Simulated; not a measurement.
# Dielectric response of Al2O3 (0001) films, part 2 of 2

Wanted: ε of corundum Al2O3 (0001) by finite fields on slabs, and the band edges against the vacuum where run.

Plane-wave DFT, PBE, built-in PAW.

So far, gap on the k-mesh (eV): step 2 (relaxing the slab, 15 atoms, units 3) 4.75; step 7 (relaxing in the field, 15 atoms, field -0.05 V/Å) 4.75; step 9 (relaxing the slab, 20 atoms, units 4) 4.60; step 10 (single point, 20 atoms, units 4, field 0.05 V/Å) 4.56; step 11 (single point, 20 atoms, units 4, field -0.05 V/Å) 4.56.

## 13. Relaxing the slab, 30 atoms, units 6

This step: plane-wave DFT, PBE, built-in PAW.

System of this step: Al2O3 (0001), 6 units. The cell holds 30 atoms: 12 Al and 18 O. Its edges and angles: a = 4.759 Å, b = 4.759 Å, c = 30.505 Å, α = 90.0°, β = 90.0°, γ = 120.0°. It derives from Al2O3 (corundum Al2O3). Vacuum lies along c.

File input.yaml:

```yaml
crystal:
  lattice:
    - [4.759, 0.0, 0.0]
    - [-2.3795, 4.1214149, 0.0]
    - [0.0, 0.0, 30.50504]
  atoms:
    - { symbol: Al, position: [0.66666667, 0.33333333, 0.2950332142] }
    - { symbol: O, position: [0.306, 0.0, 0.3225703031] }
    - { symbol: O, position: [0.0, 0.306, 0.3225703031] }
    - { symbol: O, position: [0.694, 0.694, 0.3225703031] }
    - { symbol: Al, position: [0.33333333, 0.66666667, 0.3501073921] }
    - { symbol: Al, position: [0.0, 0.0, 0.3660050929] }
    - { symbol: O, position: [0.02733333, 0.66666667, 0.3935421819] }
    - { symbol: O, position: [0.33333333, 0.36066667, 0.3935421819] }
[... 18 atom lines left out ...]
    - { symbol: O, position: [0.36066667, 0.33333333, 0.6774296969] }
    - { symbol: O, position: [0.66666667, 0.02733333, 0.6774296969] }
    - { symbol: O, position: [0.97266667, 0.63933333, 0.6774296969] }
    - { symbol: Al, position: [0.0, 0.0, 0.7049667858] }
kpoints:
  mp_grid: { grid: [6, 6, 1] }
hamiltonian:
  xc: pbe
scf:
  occupations: { method: fixed }
  convergence: { dr2_threshold: 1.0e-09 }
efield:
  axis: 3
  dipole_correction: true
  ramp_position: 0.97
  ramp_width: 0.06
relax:
  f_tol: 0.003
  max_steps: 100
output:
  eigenvalues: true
  dos: { projected: true, e_range: [-7, 7] }
  write_potential: true
  write_density: true
  volumetric_format: npy
checkpoint:
  write: rel6.run
  compress: false
  write_wavefunctions: false
```

The run is started by

```bash
$ dft run input.yaml --threads 4 --pin off --max-ram 6144MiB --backend cpu --events-out ev --progress --plain --runs-dir out
```

Wall time 2.4 min (4 threads of Arm Neoverse V2, shared host); peak memory 1.5 GiB; 9.2 min of CPU time.

Relaxation path:

```csv
step,energy less that of the first step (eV),largest force component (eV/Å)
1,0.0000,6.4664
2,-2.5713,4.2406
3,-4.0985,1.3968
4,-4.4679,0.5213
5,-4.5221,0.4328
6,-4.5245,0.2868
7,-4.5371,0.0274
8,-4.5372,0.0070
9,-4.5373,0.0015
```

Forces are held to the 3 operations that the run works with; a distortion that breaks them can't arise in this run.

The atoms that moved most (Å):

```csv
atom,dx,dy,dz,length
Al30,0.000,0.000,-0.622,0.622
Al1,0.000,0.000,0.622,0.622
Al6,0.000,0.000,-0.245,0.245
Al25,0.000,0.000,0.245,0.245
O3,0.039,0.072,-0.083,0.117
O2,0.043,-0.070,-0.083,0.117
O4,-0.082,-0.002,-0.083,0.117
O27,-0.043,0.070,0.083,0.117
```

Running mean over 2.165 Å of the planar mean; the ramp of the sawtooth is left out. Electron's electrostatic potential energy less the highest filled level against z:

```csv
z (Å),electron's electrostatic potential energy less the highest filled level (eV)
4,6.31
5,6.31
6,6.31
7,6.29
8,5.69
9,0.328
10,-4.04
11,-4.49
12,-3.44
13,-3.38
14,-3.71
15,-3.62
16,-3.71
17,-3.61
18,-3.33
19,-3.78
20,-4.78
21,-2.35
22,3.67
23,6.18
24,6.31
25,6.31
26,6.31
27,6.31
```

The relaxation took 9 steps and lowered the energy by 4.5 eV; the largest force on the free atoms ends at 0.0015 eV/Å.

The gap is 4.66 eV, with the valence edge 6.31 eV and the conduction edge 1.65 eV under the upper vacuum level.

## 14. Atoms held, 30 atoms, units 6, field 0.05 V/Å

File input.yaml:

```yaml
crystal:
  lattice:
    - [4.759000002, 0.0, 0.0]
    - [-2.379500001, 4.1214148983, 0.0]
    - [0.0, 0.0, 30.50504]
  atoms:
    - { symbol: Al, position: [0.6666666667, 0.3333333333, 0.3154320947] }
    - { symbol: O, position: [0.3065918037, -0.0169832524, 0.3198583969] }
    - { symbol: O, position: [0.0169832524, 0.3235750561, 0.3198583969] }
    - { symbol: O, position: [0.6764249439, 0.6934081963, 0.3198583969] }
    - { symbol: Al, position: [0.3333333333, 0.6666666667, 0.3493207628] }
    - { symbol: Al, position: [0.0, 0.0, 0.3579679394] }
    - { symbol: O, position: [0.0215103858, 0.6662727584, 0.3914568481] }
    - { symbol: O, position: [0.3337272416, 0.3552376274, 0.3914568481] }
[... 18 atom lines left out ...]
    - { symbol: O, position: [0.3600748674, 0.3503165855, 0.6801416023] }
    - { symbol: O, position: [0.6496834145, 0.0097582819, 0.6801416023] }
    - { symbol: O, position: [0.9902417181, 0.6399251326, 0.6801416023] }
    - { symbol: Al, position: [0.0, 0.0, 0.6845679049] }
kpoints:
  mp_grid: { grid: [6, 6, 1] }
hamiltonian:
  xc: pbe
scf:
  occupations: { method: fixed }
  convergence: { dr2_threshold: 1.0e-10 }
efield:
  axis: 3
  dipole_correction: true
  ramp_position: 0.97
  ramp_width: 0.06
  amplitude: 0.05
output:
  write_potential: true
  write_density: true
  volumetric_format: npy
```

It took 22 s on 4 threads; peak memory 1.5 GiB.

The dipole is 0.0528 e·Å, and the gap on the mesh 4.515 eV.

## 15. Single point, 30 atoms, units 6, field -0.05 V/Å

input.yaml, as its differences from that of step 14:

```diff
@@ -48,3 +48,3 @@
   ramp_width: 0.06
-  amplitude: 0.05
+  amplitude: -0.05
 output:
```

The job ended after 21 s (4 threads; peak memory 1.5 GiB; 80 s of CPU time).

The dipole is -0.0528 e·Å, and the gap on the mesh 4.514 eV.

## 16. Response with the atoms held, 30 atoms, units 6

This step: plane-wave DFT, PBE, built-in PAW; response to a field along the normal, atoms held.

Local field over the applied field, running mean. From the potentials at -0.05 and 0.05 V/Å; running mean over 2.165 Å, taken twice. Table of local field over applied field by z:

z (Å), local field over applied field and a bar from the least value:
```
        5      0.999 ##############################
        6      0.993 ##############################
        7      0.943 ############################
        8      0.761 ####################
        9      0.483 #########
       10      0.302 #
       11      0.270 
       12      0.287 #
       13      0.302 #
       14      0.307 ##
       15      0.307 ##
       16      0.307 ##
       17      0.306 #
       18      0.296 #
       19      0.277 
       20      0.273 
       21      0.371 ####
       22      0.621 ##############
       23      0.871 #########################
       24      0.978 #############################
       25      0.998 ##############################
```

The induced dipole is that of a conductor 9.75 Å thick.

## 17. Field on, atoms free, 30 atoms, units 6, field 0.05 V/Å

This step: plane-wave DFT, PBE, built-in PAW.

The same pair of relaxations in the field for this thickness.

input.yaml, as its differences from that of step 15:

```diff
@@ -48,3 +48,6 @@
   ramp_width: 0.06
-  amplitude: -0.05
+  amplitude: 0.05
+relax:
+  f_tol: 0.0006
+  max_steps: 70
 output:
```

It took 61 s on 4 threads; peak memory 1.5 GiB; 3.8 min of CPU time.

Step by step:

```csv
step,energy less that of the first step (eV),largest force component (eV/Å)
1,0.0000,0.0467
2,-0.0004,0.0264
3,-0.0005,0.0046
4,-0.0006,0.0030
5,-0.0006,0.0011
6,-0.0006,0.0003
```

The run keeps the 3 symmetry operations that it works with, so distortions that break them were not tested.

The relaxed structure:

```xyz
30
Lattice="4.7590 0.0000 0.0000 -2.3795 4.1214 0.0000 0.0000 0.0000 30.5050" Properties=species:S:1:pos:R:3
Al    2.3795    1.3738    9.6289
O     1.4992   -0.0704    9.7566
O    -0.6887    1.3336    9.7566
O     1.5689    2.8582    9.7566
Al    0.0000    2.7476   10.6557
Al    0.0000    0.0000   10.9195
O    -1.4833    2.7454   11.9403
O     0.7435    1.4641   11.9403
O     0.7398    4.0333   11.9403
Al    2.3795    1.3738   12.8386
Al    0.0000    2.7476   13.2862
O     3.8401    1.3788   14.1538
O     1.6449    2.6363   14.1538
O     1.6535    0.1064   14.1538
Al    0.0000    0.0000   14.9982
Al    2.3795    1.3738   15.5083
O     3.2986   -0.0053   16.3496
O    -1.6447    2.8593   16.3496
O     0.7256    1.2674   16.3496
Al    0.0000    2.7476   17.2194
Al    0.0000    0.0000   17.6686
O     1.4827    2.7487   18.5625
O    -0.7423    4.0312   18.5625
O    -0.7404    1.4630   18.5625
Al    2.3795    1.3738   19.5849
Al    0.0000    2.7476   19.8488
O     0.8798    1.4434   20.7470
O     3.0691    0.0402   20.7470
O     3.1896    2.6378   20.7470
Al    0.0000    0.0000   20.8891
```

The relaxation took 6 steps and lowered the energy by 5.5e-4 eV; the largest force on the free atoms ends at 3.1e-4 eV/Å.

The dipole is 0.0749 e·Å, and the gap on the mesh 4.644 eV.

## 18. Field on, atoms free, 30 atoms, units 6, field -0.05 V/Å

input.yaml, as its differences from that of step 17:

```diff
@@ -48,3 +48,3 @@
   ramp_width: 0.06
-  amplitude: 0.05
+  amplitude: -0.05
 relax:
```

It took 61 s on 4 threads; peak memory 1.5 GiB; 3.8 min of CPU time.

Relaxation path:

```csv
step,energy less that of the first step (eV),largest force component (eV/Å)
1,0.0000,0.0467
2,-0.0004,0.0264
3,-0.0005,0.0046
4,-0.0006,0.0030
5,-0.0006,0.0011
6,-0.0006,0.0003
```

The run keeps the 3 symmetry operations that it works with, so distortions that break them were not tested.

The relaxed structure:

```cif
data_structure
_symmetry_space_group_name_H-M 'P 1'
_symmetry_Int_Tables_number 1
_cell_length_a 4.7590
_cell_length_b 4.7590
_cell_length_c 30.5050
_cell_angle_alpha 90.000
_cell_angle_beta 90.000
_cell_angle_gamma 120.000
_cell_volume 598.32
loop_
_atom_site_label
_atom_site_type_symbol
_atom_site_fract_x
_atom_site_fract_y
_atom_site_fract_z
_atom_site_occupancy
Al1 Al 0.66667 0.33333 0.31522 1
O2 O 0.30670 0.98312 0.31988 1
O3 O 0.01688 0.32358 0.31988 1
O4 O 0.67642 0.69330 0.31988 1
Al5 Al 0.33333 0.66667 0.34933 1
Al6 Al 0.00000 0.00000 0.35798 1
O7 O 0.02164 0.66641 0.39149 1
O8 O 0.33359 0.35523 0.39149 1
O9 O 0.64477 0.97836 0.39149 1
Al10 Al 0.66667 0.33333 0.42080 1
Al11 Al 0.33333 0.66667 0.43552 1
O12 O 0.97419 0.33461 0.46403 1
O13 O 0.66539 0.63957 0.46403 1
O14 O 0.36043 0.02581 0.46403 1
Al15 Al 0.00000 0.00000 0.49162 1
Al16 Al 0.66667 0.33333 0.50834 1
O17 O 0.69248 0.99879 0.53602 1
O18 O 0.00121 0.69369 0.53602 1
O19 O 0.30631 0.30752 0.53602 1
Al20 Al 0.33333 0.66667 0.56446 1
Al21 Al 0.00000 0.00000 0.57913 1
O22 O 0.64528 0.66720 0.60858 1
O23 O 0.33280 0.97808 0.60858 1
O24 O 0.02192 0.35472 0.60858 1
Al25 Al 0.66667 0.33333 0.64204 1
Al26 Al 0.33333 0.66667 0.65069 1
O27 O 0.36018 0.35041 0.68016 1
O28 O 0.64959 0.00977 0.68016 1
O29 O 0.99023 0.63982 0.68016 1
Al30 Al 0.00000 0.00000 0.68435 1
```

The relaxation took 6 steps and lowered the energy by 5.5e-4 eV; the largest force on the free atoms ends at 3.1e-4 eV/Å.

The dipole is -0.0749 e·Å, and the gap on the mesh 4.644 eV.

## 19. Response with the atoms relaxed, 30 atoms, units 6

This step: plane-wave DFT, PBE, built-in PAW; response to a field along the normal, atoms relaxed.

This step gave:

* equivalent conductor thickness p/(ε₀AE): 13.81 Å
* inner field over outer field: 0.06848
* local ε in the middle: 14.60

Local field over the applied field, running mean. From the potentials at -0.05 and 0.05 V/Å; running mean over 2.165 Å, taken twice. The local field over applied field by z:

```csv
z (Å),local field over applied field
5,1.000
6,0.998
7,0.965
8,0.614
9,0.00612
10,-0.176
11,0.0815
12,0.175
13,0.0668
14,0.0599
15,0.0710
16,0.0669
17,0.0566
18,0.117
19,0.168
20,-0.0620
21,-0.150
22,0.318
23,0.816
24,0.997
25,0.999
```

The induced dipole is that of a conductor 13.81 Å thick.

## 20. Electronic ε from the series

This step: plane-wave DFT, PBE, built-in PAW; permittivity from the thickness series, atoms held.

Each added layer adds t(1 − 1/ε) to the dipole term, so the slope against thickness gives ε without a choice of where the film ends.

This step gave:

```
slope                : 0.6918
intercept of the fit : 1.959 Å
ε of the interior    : 3.245
```

The equivalent conductor thickness by distance between the outer atoms:

```csv
distance between the outer atoms (Å),equivalent conductor thickness (Å)
4.50,5.08
6.85,6.70
11.26,9.75
```

By hand, from the thinnest and the thickest film: slope = (9.750 − 5.075) / (11.261 − 4.502) = 0.692, so ε = 1/(1 − 0.692) = 3.24.

## 21. Static ε from the series

This step: plane-wave DFT, PBE, built-in PAW; permittivity from the thickness series, atoms relaxed.

The same fit for the relaxed films. The nearer its slope lies to 1, the more ε hangs on small errors.

This step gave:

| Quantity | Value |
| --- | --- |
| slope | 0.8174 |
| intercept of the fit | 4.608 Å |
| ε of the interior | 5.476 |

Table of equivalent conductor thickness by distance between the outer atoms:

```csv
distance between the outer atoms (Å),equivalent conductor thickness (Å)
4.50,8.29
11.26,13.8
```

By hand, from the thinnest and the thickest film: slope = (13.812 − 8.287) / (11.260 − 4.502) = 0.818, so ε = 1/(1 − 0.818) = 5.48. One nm of such a film has the capacitance of 3.9/5.48 = 0.71 nm of SiO₂ (its equivalent oxide thickness).

## 22. A changed input: efield.amplitude = 0.1

This step: plane-wave DFT, PBE, built-in PAW.

System of this step: Al2O3 (0001), 3 units. The cell holds 15 atoms: 6 Al and 9 O. Its edges and angles: a = 4.759 Å, b = 4.759 Å, c = 24.010 Å, α = 90.0°, β = 90.0°, γ = 120.0°. It derives from Al2O3 (corundum Al2O3). Vacuum lies along c.

A run with a changed input: it repeats the earlier run at 0.05 V/Å, 3 units with efield.amplitude from 0.05 to 0.1.

File input.yaml:

```yaml
crystal:
  lattice:
    - [4.759000002, 0.0, 0.0]
    - [-2.379500001, 4.1214148983, 0.0]
    - [0.0, 0.0, 24.01004]
  atoms:
    - { symbol: Al, position: [0.6666666667, 0.3333333333, 0.4062468734] }
    - { symbol: O, position: [0.3064294346, -0.0183089764, 0.4089224233] }
    - { symbol: O, position: [0.0183089764, 0.3247384111, 0.4089224233] }
    - { symbol: O, position: [0.6752615889, 0.6935705654, 0.4089224233] }
    - { symbol: Al, position: [0.3333333333, 0.6666666667, 0.4461986839] }
    - { symbol: Al, position: [0.0, 0.0, 0.4559083062] }
    - { symbol: O, position: [0.0161965652, 0.666666666, 0.5000000244] }
    - { symbol: O, position: [0.333333334, 0.3495298992, 0.5000000244] }
    - { symbol: O, position: [0.6504701008, 0.9838034348, 0.5000000244] }
    - { symbol: Al, position: [0.6666666667, 0.3333333333, 0.5440916643] }
    - { symbol: Al, position: [0.3333333333, 0.6666666667, 0.5538012852] }
    - { symbol: O, position: [0.9914050876, 0.351642342, 0.5910775931] }
    - { symbol: O, position: [0.648357658, 0.6397627456, 0.5910775931] }
    - { symbol: O, position: [0.3602372544, 0.0085949124, 0.5910775931] }
    - { symbol: Al, position: [0.0, 0.0, 0.5937530645] }
kpoints:
  mp_grid: { grid: [6, 6, 1] }
hamiltonian:
  xc: pbe
scf:
  occupations: { method: fixed }
  convergence: { dr2_threshold: 1.0e-10 }
efield:
  axis: 3
  dipole_correction: true
  ramp_position: 0.97
  ramp_width: 0.06
  amplitude: 0.1
output:
  write_potential: true
  write_density: true
  volumetric_format: npy
```

Run time: 6.6 s. Hardware: 4 threads; peak memory 0.8 GiB; 24 s of CPU time.

This step gave:

```
gap on the k-mesh       : 4.714 eV
dipole along the normal : 0.05501 e·Å
```

```csv
quantity,this run,earlier run,difference
dipole along the normal (e·Å),0.05501,0.02750,0.028
gap on the k-mesh (eV),4.714,4.741,-0.027
```

The applied field differs between the two, so the dipoles differ in any case.

Besides the dipole, what moves beyond 0.01 in its unit (for the dipole 0.5 % and 5e-5 e·Å): gap on the k-mesh (-0.0266 eV).

## 23. Varying the input

An input spoilt on purpose, to show how the run answers: it repeats the earlier run at 0.05 V/Å, 3 units with scf.convergence.dr2_threshold from 1e-10 to -1e-06, and scf.max_iter set to 80.

input.yaml, as its differences from that of step 22:

```diff
@@ -27,3 +27,4 @@
   occupations: { method: fixed }
-  convergence: { dr2_threshold: 1.0e-10 }
+  convergence: { dr2_threshold: -1.0e-06 }
+  max_iter: 80
 efield:
@@ -33,3 +34,3 @@
   ramp_width: 0.06
-  amplitude: 0.1
+  amplitude: 0.05
 output:
```

Elapsed: 0.02 s, on 4 threads; peak memory 0.03 GiB.

The program refused the input before any cycle.

The program's message: “Error: invalid value for `scf.convergence.dr2_threshold`: must be finite and > 0; got -0.000001 eV”

The fault put into the input: a threshold that can't be met.

## 24. What came out

| Property | Result |
| --- | --- |
| electronic ε from the thickness series | 3.25 |
| static ε from the thickness series | 5.48 |
| local electronic ε, middle of 6 units | 3.26 |

The films give an electronic ε of 3.25 and a static ε of 5.48. The slope of the series and the field inside the thickest film give 3.25 and 3.26, in agreement. Ions raise ε from 3.25 to 5.48. The static value rests on two thicknesses alone. The field inside the thickest relaxed film gives 14.6 instead, so the static ε is not settled: the relaxed surfaces still change with thickness. The in-plane lattice constants are held at typed bulk values. Semilocal functionals tend to overestimate the electronic ε a little.

[Logs are printed without paths, hosts, clocks, repeated set-up lines and the standing remarks that a program may print on its own settings, such as how far it seeks lower states.]

[Hosts, paths, dates, database ids (printed as entryN), source tags and the programs' standing remarks are cut or masked in the printed files.]

[Maps of the electrostatic potential energy from the program leave out the sawtooth potential of an applied field or a dipole correction, so their vacuum need not be flat; planar profiles and work functions include it.]
